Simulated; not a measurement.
Records of electronic-structure calculations.

```
! title: Electron–phonon scattering in ScAlIn in the AlB2 type
! method: DFT PBEsol, scalar-relativistic, plane waves, PAW; PAW set soft_1
! program: unnamed code
! settings of one run: cutoff 420 eV, 6×6×9 k-mesh, Methfessel-Paxton occupations, smearing width 0.2 eV, 12×12×12 scattering mesh, 3×3×3 q-mesh, PAW set soft 1
! cost: 9 runs, 17 min in all on 4 threads of Arm Neoverse V2, shared host (the runs of this entry)
! notes: The structure was built from a prototype and need not be the compound’s stable phase. The structure is a hand-built model. By the run’s own test, which takes the component that moves most, the resistivity at 300 K moves by 10 % between its two finest scattering meshes, so it is not converged. In the run quoted no mode is imaginary at the wavevectors of the 3×3×3 mesh; wavevectors off that mesh are interpolated. Only scattering by harmonic phonons counts; impurities, grain boundaries and thermal expansion are left out. The structure was built by hand as an ordered model, and its stability against other phases was not tested.
! run: PBEsol, q 3×3×3, k 6×6×9, scattering 12×12×12
! coupling constant λ: 0.302
! log mean phonon energy ħω_log: 15.1 meV
! states at the Fermi level: 0.553 states/eV/spin/cell
! resistivity at 300 K: 31.4, 31.4, 18.5 μΩ cm (xx, yy, zz)
! Drude plasma energy: 3.23, 3.23, 5.15 eV (xx, yy, zz)
! resistivity times mean free path: 26.7, 26.7, 12.0 × 10⁻¹⁶ Ω m² (xx, yy, zz)
! change between its two finest scattering meshes: λ 2 %, resistivity at 300 K 10 %
! time of that run: 9.4 min
CELL_PARAMETERS angstrom
4.61554 0.00000 0.00000
-2.30777 3.99717 0.00000
0.00000 0.00000 3.24104
ATOMIC_POSITIONS crystal
Sc 0.00000 0.00000 0.00000
Al 0.33333 0.66667 0.50000
In 0.66667 0.33333 0.50000
```

[Logs are printed without paths, hosts, clocks, repeated set-up lines and the standing remarks that a program may print on its own settings, such as how far it seeks lower states.]

[Hosts, paths, dates, database ids (printed as entryN), source tags and the programs' standing remarks are cut or masked in the printed files.]
